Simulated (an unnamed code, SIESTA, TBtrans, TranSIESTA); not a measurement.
# Transport through two Al(100) faces with their outer planes 4.4 Å apart

Which level of theory is enough for the transmission of two Al(100) faces with their outer planes 4.4 Å apart? The current runs along the third cell vector; the first and last atoms are layers of the leads.

Main program and level: SIESTA 5.4.2, TranSIESTA 5.4.2, TBtrans 5.4.2 and the unnamed code; PBE, numerical atomic orbitals (DZP), PseudoDojo norm-conserving files converted to PSML; other levels are named step by step, in the first sound run; inputs show where later runs differ.

Report form: the programs' logs are mostly left out.

## (1) The structure

The cell holds 12 atoms: 12 Al. Cell: a = 2.857 Å, b = 2.857 Å, c = 26.620 Å, α = 90.0°, β = 90.0°, γ = 90.0°. Regions: left electrode layer, 4 atoms (4 Al); scattering region, 4 atoms (4 Al); right electrode layer, 4 atoms (4 Al). The structure's axis is c.

As a file:

```xyz
12
Lattice="2.8567 0.0000 0.0000 0.0000 2.8567 0.0000 0.0000 0.0000 26.6200" Properties=species:S:1:pos:R:3 pbc="T T T"
Al    0.0000    0.0000    1.0100
Al    1.4284    1.4284    3.0300
Al    0.0000    0.0000    5.0500
Al    1.4284    1.4284    7.0700
Al    0.0000    0.0000    9.0900
Al    1.4284    1.4284   11.1100
Al    0.0000    0.0000   15.5100
Al    1.4284    1.4284   17.5300
Al    0.0000    0.0000   19.5500
Al    1.4284    1.4284   21.5700
Al    0.0000    0.0000   23.5900
Al    1.4284    1.4284   25.6100
```

## (2) The electrode

First the electrode alone: a periodic run of one principal layer, saved for the self-energies. Its Fermi level is the reference for all that follows.

File ELEC.fdf:

```
SystemLabel ELEC
NumberOfAtoms 4
NumberOfSpecies 1
%block ChemicalSpeciesLabel
  1 13 Al
%endblock ChemicalSpeciesLabel
LatticeConstant 1.0 Ang
%block LatticeVectors
  2.856711 0.000000 0.000000
  0.000000 2.856711 0.000000
  0.000000 0.000000 8.080000
%endblock LatticeVectors
AtomicCoordinatesFormat Ang
%block AtomicCoordinatesAndAtomicSpecies
  0.000000 0.000000 1.010000 1
  1.428356 1.428356 3.030000 1
  0.000000 0.000000 5.050000 1
  1.428356 1.428356 7.070000 1
%endblock AtomicCoordinatesAndAtomicSpecies
XC.Functional GGA
XC.Authors PBE
PAO.BasisSize DZP
PAO.EnergyShift 0.01 Ry
PAO.SplitNorm 0.15
Mesh.Cutoff 250 Ry
ElectronicTemperature 300 K
Spin non-polarized
MaxSCFIterations 200
SCF.MustConverge true
SCF.DM.Tolerance 0.0001
SCF.H.Tolerance 0.001 eV
SCF.Mixer.Method Pulay
SCF.Mixer.Weight 0.05
SCF.Mixer.History 10
WriteMullikenPop 1
%block kgrid.MonkhorstPack
  10 0 0 0.0
  0 10 0 0.0
  0 0 12 0.0
%endblock kgrid.MonkhorstPack
Diag.ParallelOverK true
TS.HS.Save true
TS.DE.Save true
```

On the command line:

```bash
OMP_NUM_THREADS=1 mpirun -n 4 siesta ELEC.fdf > dzp.lead.out
```

Numbers from this step:

```yaml
free_energy: -251.9022 eV
fermi_energy: -4.604 eV
orbitals: 52
largest_coupling_past_the_next_principal_layer: 0 eV
```

SIESTA lists orbital radii in bohr. The longest on the lead's atoms, 7.97 bohr, is 4.22 Å, so two such orbitals overlap up to 8.43 Å; the nearest atoms of layers two apart are 10.30 Å apart. The projectors of the pseudopotentials let the Hamiltonian reach a little farther than the overlap.

The open system couples each principal layer to its neighbours alone. The stored Hamiltonian has no element past the next layer.

## (3) The junction at zero bias, case PBE, DZP

This step: PBE, numerical atomic orbitals (DZP), PseudoDojo norm-conserving files converted to PSML; open system by non-equilibrium Green functions (TranSIESTA 5.4.2).

The scattering region is made self-consistent with the leads attached; the density comes from a contour in the complex plane, and the charge is free to flow in or out.

File DEV.fdf:

```
SystemLabel DEV
NumberOfAtoms 12
NumberOfSpecies 1
%block ChemicalSpeciesLabel
  1 13 Al
%endblock ChemicalSpeciesLabel
LatticeConstant 1.0 Ang
%block LatticeVectors
  2.856711 0.000000 0.000000
  0.000000 2.856711 0.000000
  0.000000 0.000000 26.620000
%endblock LatticeVectors
AtomicCoordinatesFormat Ang
%block AtomicCoordinatesAndAtomicSpecies
  0.000000 0.000000 1.010000 1
  1.428356 1.428356 3.030000 1
  0.000000 0.000000 5.050000 1
  1.428356 1.428356 7.070000 1
  0.000000 0.000000 9.090000 1
  1.428356 1.428356 11.110000 1
  0.000000 0.000000 15.510000 1
  1.428356 1.428356 17.530000 1
  0.000000 0.000000 19.550000 1
  1.428356 1.428356 21.570000 1
  0.000000 0.000000 23.590000 1
  1.428356 1.428356 25.610000 1
%endblock AtomicCoordinatesAndAtomicSpecies
XC.Functional GGA
XC.Authors PBE
PAO.BasisSize DZP
PAO.EnergyShift 0.01 Ry
PAO.SplitNorm 0.15
Mesh.Cutoff 250 Ry
ElectronicTemperature 300 K
Spin non-polarized
MaxSCFIterations 200
SCF.MustConverge true
SCF.DM.Tolerance 0.002
SCF.H.Tolerance 0.03 eV
TS.SCF.DM.Tolerance 0.0001
TS.SCF.H.Tolerance 2.205e-04 Ry
SCF.Mixer.Method Pulay
SCF.Mixer.Weight 0.05
SCF.Mixer.History 10
WriteMullikenPop 1
%block kgrid.MonkhorstPack
  10 0 0 0.0
  0 10 0 0.0
  0 0 2 0.0
%endblock kgrid.MonkhorstPack
%block TS.Elecs
  Left
  Right
%endblock TS.Elecs
%block TS.Elec.Left
  HS ELEC.TSHS
  DM-init bulk
  chemical-potential Left
  semi-inf-direction -A3
  electrode-position 1
  bulk true
  Eta 0.0001 eV
  Out-of-core true
  tbt.Out-of-core false
%endblock TS.Elec.Left
%block TS.Elec.Right
  HS ELEC.TSHS
  DM-init bulk
  chemical-potential Right
  semi-inf-direction +A3
  electrode-position end -1
  bulk true
  Eta 0.0001 eV
  Out-of-core true
  tbt.Out-of-core false
%endblock TS.Elec.Right
%block TS.ChemPots
  Left
  Right
%endblock TS.ChemPots
%block TS.ChemPot.Left
  mu V/2
  contour.eq
    begin
      C-Left
      T-Left
    end
%endblock TS.ChemPot.Left
%block TS.Contour.C-Left
  part circle
  from -30.0 eV + V/2 to -10 kT + V/2
  points 25
  method g-legendre
%endblock TS.Contour.C-Left
%block TS.Contour.T-Left
  part tail
  from prev to inf
  points 10
  method g-fermi
%endblock TS.Contour.T-Left
%block TS.ChemPot.Right
  mu -V/2
  contour.eq
    begin
      C-Right
      T-Right
    end
%endblock TS.ChemPot.Right
%block TS.Contour.C-Right
  part circle
  from -30.0 eV - V/2 to -10 kT - V/2
  points 25
  method g-legendre
%endblock TS.Contour.C-Right
%block TS.Contour.T-Right
  part tail
  from prev to inf
  points 10
  method g-fermi
%endblock TS.Contour.T-Right
TS.Elecs.Neglect.Principal true
TS.Contours.Eq.Pole 2.5 eV
%block TS.Contours.nEq
  neq
%endblock TS.Contours.nEq
%block TS.Contour.nEq.neq
  part line
  from -|V|/2 - 5 kT to |V|/2 + 5 kT
  delta 0.02 eV
  method mid-rule
%endblock TS.Contour.nEq.neq
Diag.ParallelOverK true
SaveElectrostaticPotential true
DM.UseSaveDM true
SolutionMethod transiesta
TS.Voltage 0 eV
TS.SCF.dQ.Converge false
TS.Contours.nEq.Eta 0.005 eV
```

On the command line:

```bash
OMP_NUM_THREADS=1 mpirun -n 4 siesta DEV.fdf > dzp.scf0.out
```

This step gave:

```
orbitals                         : 156
excess charge of the open region : -3.08e-4 e
```

The open region is not held to a fixed charge; it ends 3.1e-4 electron under neutrality, which is small.

## (4) Transmission at zero bias, case PBE, DZP

This step: PBE, numerical atomic orbitals (DZP), PseudoDojo norm-conserving files converted to PSML; open system by non-equilibrium Green functions (TBtrans 5.4.2).

T(E) comes from the Green function of the saved Hamiltonian with both leads attached, energy by energy.

File TBT.fdf:

```
TS.Voltage 0 eV
%block TBT.k
  18 0 0 0.0
  0 18 0 0.0
  0 0 1 0.0
%endblock TBT.k
%block TBT.Contour.line
  from -1.02 eV to 1.02 eV
  delta 0.04 eV
  method mid-rule
%endblock TBT.Contour.line
TBT.T.Bulk true
TBT.DOS.Gf true
TBT.T.Eig 0
TBT.Elecs.Eta 0.0001 eV
%include DEV.fdf
```

On the command line:

```bash
OMP_NUM_THREADS=1 mpirun -n 4 tbtrans TBT.fdf > dzp.tbt0.out
```

This step gave:

- transmission at the Fermi level: 0.1009
- open channels of the lead: 1.682
- conductance: 0.1029 G₀
- conductance per area: 9.77e13 S/m²

One spin. The transmission by energy, zero at the Fermi level:

```tsv
energy (eV)	transmission
-1.000	0.0821
-0.920	0.0481
-0.800	0.0570
-0.720	0.0611
-0.600	0.0900
-0.520	0.0667
-0.440	0.0857
-0.320	0.0796
-0.240	0.0713
-0.160	0.0953
-0.040	0.0902
0.000	0.101
0.040	0.116
0.160	0.134
0.240	0.132
0.320	0.148
0.440	0.129
0.480	0.169
0.520	0.135
0.600	0.128
0.720	0.148
0.800	0.168
0.840	0.193
0.920	0.165
1.000	0.186
```

At the mean Fermi level; k in fractions of b1, b2. Transmission by k, the first 40 of 164 rows:

```tsv
k1	k2	weight	t
-0.4444	0	0.006173	0.1351
-0.3889	0	0.006173	0.5808
-0.3333	0	0.006173	0.003896
-0.2778	0	0.006173	0.04303
-0.2222	0	0.006173	0.1218
-0.1667	0	0.006173	0.2269
-0.1111	0	0.006173	0.27
-0.05556	0	0.006173	0.3013
0	0	0.003086	0.3121
0.5	0	0.003086	0.1124
-0.4444	0.05556	0.006173	0.1327
-0.3889	0.05556	0.006173	0.2269
-0.3333	0.05556	0.006173	0.003623
-0.2778	0.05556	0.006173	0.03282
-0.2222	0.05556	0.006173	0.1124
-0.1667	0.05556	0.006173	0.2165
-0.1111	0.05556	0.006173	0.2595
-0.05556	0.05556	0.006173	0.2905
0	0.05556	0.006173	0.3013
0.05556	0.05556	0.006173	0.2905
0.1111	0.05556	0.006173	0.2595
0.1667	0.05556	0.006173	0.2165
0.2222	0.05556	0.006173	0.1124
0.2778	0.05556	0.006173	0.03282
0.3333	0.05556	0.006173	0.003623
0.3889	0.05556	0.006173	0.2269
0.4444	0.05556	0.006173	0.1327
0.5	0.05556	0.006173	0.1082
-0.4444	0.1111	0.006173	0.1213
-0.3889	0.1111	0.006173	0.1046
-0.3333	0.1111	0.006173	0.002644
-0.2778	0.1111	0.006173	6.97e-4
-0.2222	0.1111	0.006173	0.08485
-0.1667	0.1111	0.006173	0.1864
-0.1111	0.1111	0.006173	0.2292
-0.05556	0.1111	0.006173	0.2595
0	0.1111	0.006173	0.27
0.05556	0.1111	0.006173	0.2595
0.1111	0.1111	0.006173	0.2292
0.1667	0.1111	0.006173	0.1864
```

Mulliken DOS an atom, one spin over height of the atomic layer and energy from the Fermi level.

Values in states/eV, 22 rows by 4 columns, each cell a mean:
```
0.19 0.26 0.26 0.19
0.20 0.29 0.29 0.20
0.19 0.27 0.27 0.19
0.16 0.23 0.23 0.16
0.15 0.23 0.23 0.15
0.17 0.26 0.26 0.17
0.17 0.25 0.25 0.17
0.26 0.30 0.30 0.26
0.18 0.25 0.25 0.18
0.19 0.28 0.28 0.19
0.18 0.24 0.24 0.18
0.19 0.23 0.23 0.19
0.15 0.23 0.23 0.15
0.15 0.22 0.22 0.15
0.14 0.22 0.22 0.14
0.50 0.89 0.89 0.50
0.13 0.20 0.20 0.13
0.16 0.26 0.26 0.16
0.13 0.20 0.20 0.13
0.13 0.21 0.21 0.13
0.14 0.22 0.22 0.14
1.59 2.83 2.83 1.59
```
Columns: height of the atomic layer (Å) from 9.09 to 17.5 (not evenly spaced); rows upwards: energy from the Fermi level (eV) from -1 to 1.

One spin. Open channels of the lead against energy, zero at the Fermi level:

```tsv
energy (eV)	open channels of the lead
-1.000	1.55
-0.920	1.56
-0.880	1.56
-0.800	1.56
-0.720	1.56
-0.640	1.53
-0.600	1.53
-0.520	1.56
-0.440	1.55
-0.360	1.51
-0.320	1.51
-0.240	1.51
-0.160	1.51
-0.120	1.53
-0.040	1.71
0.000	1.68
0.040	1.71
0.120	1.68
0.160	1.70
0.240	1.80
0.320	1.69
0.360	1.64
0.440	1.70
0.520	1.68
0.600	1.70
0.640	1.75
0.720	1.75
0.800	1.73
0.880	1.80
0.920	1.84
1.000	1.86
```

One spin; device region. Table of density of states, device by energy, zero at the Fermi level; read off at these points:

energy (eV), density of states, device (states/eV) and a bar:
```
   -1.000       19.6 ##############################
   -0.960        0.7 
   -0.880        0.7 
   -0.840        0.9 
   -0.800        0.7 
   -0.720        0.6 
   -0.680        0.6 
   -0.640        0.8 
   -0.560        0.7 
   -0.520        0.6 
   -0.440        0.9 
   -0.400        5.3 #######
   -0.360        0.7 
   -0.280        0.7 
   -0.240        0.7 
   -0.200        0.9 
   -0.120        0.7 
   -0.080        0.7 
   -0.040        1.0 #
    0.000        0.8 
    0.040        0.8 
    0.080        0.9 
    0.120        0.9 
    0.200        0.8 
    0.240        0.9 
    0.280        0.8 
    0.320        1.6 #
    0.360        0.8 
    0.400        0.8 
    0.440        0.9 
    0.520        0.8 
    0.560        0.7 
    0.640        0.8 
    0.680        0.7 
    0.720        0.8 
    0.800        0.9 
    0.840        1.0 #
    0.880        1.0 #
    0.960        0.9 
    1.000        0.9
```

The conductance is 0.103 G0. By hand: With G0 = 2e²/h = 77.48 µS, G = 0.103 × 77.48 µS = 7.98 µS, a resistance of 125 kΩ a cell. Per area that is a resistance of 0.0102 Ω µm², or 9.61 fΩ m² once the contact resistance of the lead's 1.684 channels (thermal mean) is taken off.

## (5) The same cell by plane waves

This step: PBE, plane waves with PAW; transmission by layers (unnamed code).

Plane waves have no basis tied to the atoms, so this run checks the orbital bases from outside. It uses PAW potentials and a periodic cell whose end atoms stand for the leads. Level: PBE, plane waves with PAW; transmission by layers.

File input.yaml:

```yaml
crystal:
  lattice:
    - [2.856711396, 0.0, 0.0]
    - [0.0, 2.856711396, 0.0]
    - [0.0, 0.0, 26.62]
  atoms:
    - { symbol: Al, position: [0.0, 0.0, 0.0379413974] }
    - { symbol: Al, position: [0.5, 0.5, 0.1138241923] }
    - { symbol: Al, position: [0.0, 0.0, 0.1897069872] }
    - { symbol: Al, position: [0.5, 0.5, 0.2655897821] }
    - { symbol: Al, position: [0.0, 0.0, 0.341472577] }
    - { symbol: Al, position: [0.5, 0.5, 0.4173553719] }
    - { symbol: Al, position: [0.0, 0.0, 0.5826446281] }
    - { symbol: Al, position: [0.5, 0.5, 0.658527423] }
    - { symbol: Al, position: [0.0, 0.0, 0.7344102179] }
    - { symbol: Al, position: [0.5, 0.5, 0.8102930128] }
    - { symbol: Al, position: [0.0, 0.0, 0.8861758077] }
    - { symbol: Al, position: [0.5, 0.5, 0.9620586026] }
kpoints:
  mp_grid: { grid: [10, 10, 1] }
hamiltonian:
  xc: pbe
scf:
  occupations: { method: fermi_dirac, width: 0.05 }
output:
  transmission: { leads: [[0, 2]], e_range: [-1.0, 1.0], de: 0.04, kmesh: [18, 18] }
  write_potential: true
  write_density: true
  volumetric_format: npy
```

On the command line:

```bash
dft run input.yaml --threads 4 --pin off --max-ram 7168MiB --backend cpu --events-out ev --progress --plain --runs-dir out
```

Wall time 39 s (4 threads); peak memory 0.52 GiB.

Numbers from this step:

```
free energy                     : -6449.0696 eV
transmission at the Fermi level : 0.1170
```

One spin. Table of transmission by energy, zero at the Fermi level:

energy (eV), transmission and a bar from the least value:
```
   -1.000      0.076 #####
   -0.920      0.052 
   -0.880      0.053 
   -0.800      0.060 ##
   -0.720      0.066 ###
   -0.640      0.079 #####
   -0.600      0.076 #####
   -0.520      0.071 ####
   -0.440      0.076 #####
   -0.360      0.076 #####
   -0.320      0.094 #########
   -0.240      0.079 ######
   -0.160      0.097 #########
   -0.120      0.086 #######
   -0.040      0.102 ##########
    0.000      0.117 #############
    0.040      0.129 ################
    0.080      0.136 #################
    0.120      0.122 ##############
    0.160      0.120 ##############
    0.240      0.119 ##############
    0.320      0.123 ###############
    0.360      0.107 ###########
    0.440      0.157 #####################
    0.520      0.129 ################
    0.600      0.149 ####################
    0.640      0.155 #####################
    0.680      0.173 #########################
    0.720      0.155 #####################
    0.800      0.199 ##############################
    0.880      0.175 #########################
    0.920      0.169 ########################
    0.960      0.195 #############################
    1.000      0.174 #########################
```

One spin. The open channels of the lead by energy, zero at the Fermi level:

```tsv
energy (eV)	open channels of the lead
-1.000	1.55
-0.960	1.56
-0.880	1.56
-0.840	1.56
-0.800	1.56
-0.720	1.58
-0.680	1.53
-0.640	1.53
-0.560	1.53
-0.520	1.56
-0.440	1.52
-0.400	1.48
-0.360	1.53
-0.280	1.53
-0.240	1.55
-0.200	1.56
-0.120	1.56
-0.080	1.67
-0.040	1.73
0.000	1.71
0.040	1.71
0.080	1.69
0.120	1.68
0.200	1.77
0.240	1.80
0.280	1.75
0.360	1.68
0.400	1.70
0.440	1.70
0.520	1.68
0.560	1.70
0.640	1.75
0.680	1.80
0.720	1.75
0.800	1.80
0.840	1.77
0.880	1.81
0.960	1.89
1.000	1.86
```

The transmission at the Fermi level is 0.117.

At the Fermi level the transmission is 0.117.

## (6) Self-consistent junction, 0 V, case basis SZP

This step: PBE, numerical atomic orbitals (SZP), PseudoDojo norm-conserving files converted to PSML; open system by non-equilibrium Green functions (TranSIESTA 5.4.2).

Changed here: basis SZP. A smaller basis is cheaper as a rule and a larger one more complete; the conductance shows what that is worth. The electrode was run again at this level first.

DEV.fdf: that of step 3 with these lines changed.

```diff
@@ -29,3 +29,3 @@
 XC.Authors PBE
-PAO.BasisSize DZP
+PAO.BasisSize SZP
 PAO.EnergyShift 0.01 Ry
```

On the command line:

```bash
OMP_NUM_THREADS=1 mpirun -n 4 siesta DEV.fdf > szp.scf0.out
```

The open region is not held to a fixed charge; it ends 1.6e-4 electron over neutrality, which is small.

## (7) T(E) at 0 V, case basis SZP

This step: PBE, numerical atomic orbitals (SZP), PseudoDojo norm-conserving files converted to PSML; open system by non-equilibrium Green functions (TBtrans 5.4.2).

TBT.fdf is that of step 4.

On the command line:

```bash
OMP_NUM_THREADS=1 mpirun -n 4 tbtrans TBT.fdf > szp.tbt0.out
```

One spin. Transmission against energy, zero at the Fermi level:

```tsv
energy (eV)	transmission
-1.000	0.0503
-0.920	0.0465
-0.800	0.0573
-0.720	0.0596
-0.600	0.0771
-0.520	0.0665
-0.440	0.0739
-0.320	0.0725
-0.240	0.0693
-0.160	0.0973
-0.040	0.0842
0.000	0.0949
0.040	0.111
0.120	0.129
0.160	0.123
0.240	0.127
0.320	0.122
0.360	0.127
0.440	0.124
0.480	0.160
0.520	0.139
0.600	0.124
0.720	0.141
0.800	0.160
0.840	0.189
0.920	0.163
1.000	0.185
```

The conductance is 0.0976 G0, 5.2 % under that of the case PBE, DZP. Per area that is a resistance of 0.0108 Ω µm², or 10.2 fΩ m² once the contact resistance of the lead's 1.660 channels (thermal mean) is taken off.

## (8) Self-consistent junction, 0 V, case basis SZ

This step: PBE, numerical atomic orbitals (SZ), PseudoDojo norm-conserving files converted to PSML; open system by non-equilibrium Green functions (TranSIESTA 5.4.2).

Changed here: basis SZ. A smaller basis is cheaper as a rule and a larger one more complete; the conductance shows what that is worth. The electrode was run again at this level first.

DEV.fdf: that of step 6 with these lines changed.

```diff
@@ -29,3 +29,3 @@
 XC.Authors PBE
-PAO.BasisSize SZP
+PAO.BasisSize SZ
 PAO.EnergyShift 0.01 Ry
```

On the command line:

```bash
OMP_NUM_THREADS=1 mpirun -n 4 siesta DEV.fdf > sz.scf0.out
```

The open region is not held to a fixed charge; it ends 2.5e-4 electron over neutrality, which is small. The largest force on an atom between the electrode layers and over 3 Å from them is 1.5 eV/Å, so this geometry lies well off its minimum at this level.

## (9) T(E) at 0 V, case basis SZ

This step: PBE, numerical atomic orbitals (SZ), PseudoDojo norm-conserving files converted to PSML; open system by non-equilibrium Green functions (TBtrans 5.4.2).

TBT.fdf is that of step 7.

On the command line:

```bash
OMP_NUM_THREADS=1 mpirun -n 4 tbtrans TBT.fdf > sz.tbt0.out
```

One spin. The transmission by energy, zero at the Fermi level:

```tsv
energy (eV)	transmission
-1.000	0.0241
-0.960	0.0262
-0.880	0.0268
-0.840	0.0317
-0.800	0.0307
-0.720	0.0262
-0.680	0.0258
-0.640	0.0287
-0.560	0.0263
-0.520	0.0301
-0.440	0.0550
-0.400	0.0395
-0.360	0.0618
-0.280	0.0498
-0.240	0.0492
-0.200	0.0433
-0.120	0.0461
-0.080	0.0546
-0.040	0.0632
0.000	0.0736
0.040	0.0809
0.080	0.0630
0.120	0.0591
0.160	0.0733
0.200	0.0563
0.240	0.0492
0.280	0.0490
0.360	0.0550
0.400	0.0624
0.440	0.0939
0.520	0.0918
0.560	0.107
0.640	0.0747
0.680	0.0835
0.720	0.100
0.800	0.102
0.840	0.125
0.880	0.118
0.960	0.111
1.000	0.141
```

The conductance is 0.0697 G0, 32 % under that of the case PBE, DZP. Per area that is a resistance of 0.0151 Ω µm².

## (10) Self-consistent junction, 0 V, case basis DZ

This step: PBE, numerical atomic orbitals (DZ), PseudoDojo norm-conserving files converted to PSML; open system by non-equilibrium Green functions (TranSIESTA 5.4.2).

Changed here: basis DZ. A smaller basis is cheaper as a rule and a larger one more complete; the conductance shows what that is worth. The electrode was run again at this level first.

DEV.fdf: that of step 8 with these lines changed.

```diff
@@ -29,3 +29,3 @@
 XC.Authors PBE
-PAO.BasisSize SZ
+PAO.BasisSize DZ
 PAO.EnergyShift 0.01 Ry
```

On the command line:

```bash
OMP_NUM_THREADS=1 mpirun -n 4 siesta DEV.fdf > dz.scf0.out
```

The open region is not held to a fixed charge; it ends 1.9e-4 electron under neutrality, which is small.

## (11) Transmission at zero bias, case basis DZ

This step: PBE, numerical atomic orbitals (DZ), PseudoDojo norm-conserving files converted to PSML; open system by non-equilibrium Green functions (TBtrans 5.4.2).

TBT.fdf is that of step 9.

On the command line:

```bash
OMP_NUM_THREADS=1 mpirun -n 4 tbtrans TBT.fdf > dz.tbt0.out
```

One spin. Table of transmission by energy, zero at the Fermi level:

```tsv
energy (eV)	transmission
-1.000	0.0374
-0.920	0.0653
-0.800	0.0514
-0.720	0.0656
-0.600	0.0691
-0.520	0.0576
-0.440	0.0564
-0.320	0.0590
-0.240	0.0594
-0.160	0.0900
-0.040	0.0823
0.000	0.0910
0.040	0.0780
0.160	0.0772
0.240	0.117
0.320	0.0774
0.440	0.0942
0.520	0.111
0.560	0.127
0.600	0.106
0.720	0.117
0.800	0.143
0.920	0.118
1.000	0.134
```

The conductance is 0.0831 G0, 19 % under that of the case PBE, DZP. Per area that is a resistance of 0.0127 Ω µm².

(Continued in part 2 of 2.)

[Logs are printed without paths, hosts, clocks, repeated set-up lines and the standing remarks that a program may print on its own settings, such as how far it seeks lower states.]

[Hosts, paths, dates, database ids (printed as entryN), source tags and the programs' standing remarks are cut or masked in the printed files.]
